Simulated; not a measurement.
Rows from a G0W0 calculation on NaScSe2 (I-III-VI2 or I-V-VI2 ordering, started on the rocksalt lattice) (I4_1/amd) (G0W0 on PBE, plane waves, PAW; 4×4×4 mesh, 547 empty bands, screening to 120 eV), in eV. Spin-orbit coupling is left out.

The structure was built from a prototype and need not be the compound's stable phase.

| row | Σx | Σc | Vxc | Z |
| --- | --- | --- | --- | --- |
| A | -17.51 | 1.57 | -15.29 | 0.75 |
| B | -8.62 | -5.55 | -14.90 | 0.71 |
| C | -9.64 | -6.79 | -17.34 | 0.67 |
| D | -17.32 | 1.49 | -15.20 | 0.75 |

Q: Which rows are filled states and which are empty ones, and how can one tell?

Filled: A and D. Empty: B and C. The sign of Σc tells: for a filled state bare exchange, which holds its interaction with itself, lies below Vxc (Σx − Vxc is -2.1 eV or lower here) and screening gives part back as a positive Σc. For an empty state Σx lies above Vxc (+6.3 eV or more) and the Coulomb hole leaves Σc negative.

Measured cost: 17 min on 4 threads of Arm Neoverse V1, shared host (G0W0, PBE, NaScSe2, 8 atoms, k-mesh 4×4×4, cutoff 420 eV, 547 empty bands, screening cutoff 120 eV, contour deformation).

[Runs of the session that timed out or met a known fault of the program may be left out.]

[Cells called generated may have been cut or substituted from an entry of the Crystallography Open Database or the Materials Project.]

[Hosts, paths, dates, database ids (printed as entryN), source tags and the programs' standing remarks are cut or masked in the printed files.]
